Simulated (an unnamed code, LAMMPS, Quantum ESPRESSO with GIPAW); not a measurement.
# Si8Al2CaMgO9N8: predicting 29Si and 15N parameters site by site

The model is a silicon aluminium oxynitride glass of 29 atoms, Si8Al2CaMgO9N8, relaxed by DFT.

```
atom       surroundings                                                   further  mean bond (Å)  bridge angle (°)
 Si1              SiNO3                        next 5 Si (an anion bridges three)          1.674               143
 Si2              SiNO3                  next 1 Al, 4 Si (an anion bridges three)          1.669               134
 Si3              SiN3O  next 2 Al, 4 Si (an anion bridges three) (a shared edge)          1.743                 -
 Si4              SiN3O                  next 1 Al, 4 Si (an anion bridges three)          1.704               150
 Si5             SiN2O2                  next 2 Al, 4 Si (an anion bridges three)          1.696               132
 Si6             SiN2O2                  next 2 Al, 4 Si (an anion bridges three)          1.696               134
 Si7             SiN2O2                  next 1 Al, 5 Si (an anion bridges three)          1.685               159
 Si8              SiN3O                  next 2 Al, 4 Si (an anion bridges three)          1.729               154
 N22    N on 3 (SiSiSi)                                                         -          1.758                 -
 N23    N on 3 (AlSiSi)                                                         -          1.802                 -
 N24    N on 3 (SiSiSi)                                                         -          1.748                 -
 N25    N on 3 (AlAlSi)                                                         -          1.784                 -
 N26   bridging Si-N-Si                                                 near 1 Mg          1.699               154
 N27    N on 3 (AlSiSi)                                                 near 1 Ca          1.792                 -
 N28   bridging Si-N-Si                                                 near 1 Ca          1.670               130
 N29  N on 4 (AlAlSiSi)                                                         -          1.947                 -
```

Q: Estimate the NMR parameters of these atoms (PBE; GIPAW shieldings, PAW field gradients).

σ_iso holds no macroscopic shape term. C_Q is for 14N.

```
atom  σ_iso (ppm)  span (ppm)  C_Q (MHz)   η_Q
 Si1        415.1       108.7          -     -
 Si2        400.4        28.6          -     -
 Si3        386.5        67.2          -     -
 Si4        401.1        84.6          -     -
 Si5        391.9        96.8          -     -
 Si6        394.5        80.1          -     -
 Si7        392.4        66.4          -     -
 Si8        395.3       121.1          -     -
 N22        143.2        20.5      -2.72  0.31
 N23        148.7        20.3      -1.94  0.15
 N24        137.9        19.1      -1.78  0.40
 N25        138.6        41.9      -1.85  0.36
 N26        135.6        32.7       1.83  0.71
 N27        130.6        27.8       1.81  0.98
 N28         82.3       109.2       1.55  0.54
 N29        125.6        29.5      -1.65  0.69
```

A cell this small, quenched at 20 K/ps, samples local units but gives no reliable shares of them. The k mesh (2×2×2, shifted) is coarse and was not converged for this cell.

Simulated data, not a measurement (program: the unnamed code and Quantum ESPRESSO with GIPAW).

Measured cost of this study's runs, whether or not they are used above (PBE, CaMgAl2Si8N8O9, 29 atoms, k-mesh 2×2×2), on shared hosts:

| program | run | cutoff | hardware | wall time |
| --- | --- | --- | --- | --- |
| unnamed code | SCF and fields at the nuclei | 420 eV | 4 threads of Arm Neoverse V1 | 10 s |

Each time is that of one step. Some steps read the files of earlier runs, which need not all be listed here.

[Logs are printed without paths, hosts, clocks, repeated set-up lines and the standing remarks that a program may print on its own settings, such as how far it seeks lower states.]

[Hosts, paths, dates, database ids (printed as entryN), source tags and the programs' standing remarks are cut or masked in the printed files.]

[Where a shifted k mesh is named, it is that of the shielding runs; field gradients and relaxations by the unnamed code can have run on the unshifted mesh.]

[This study's Quantum ESPRESSO runs used a patched development version (8.0dev).]
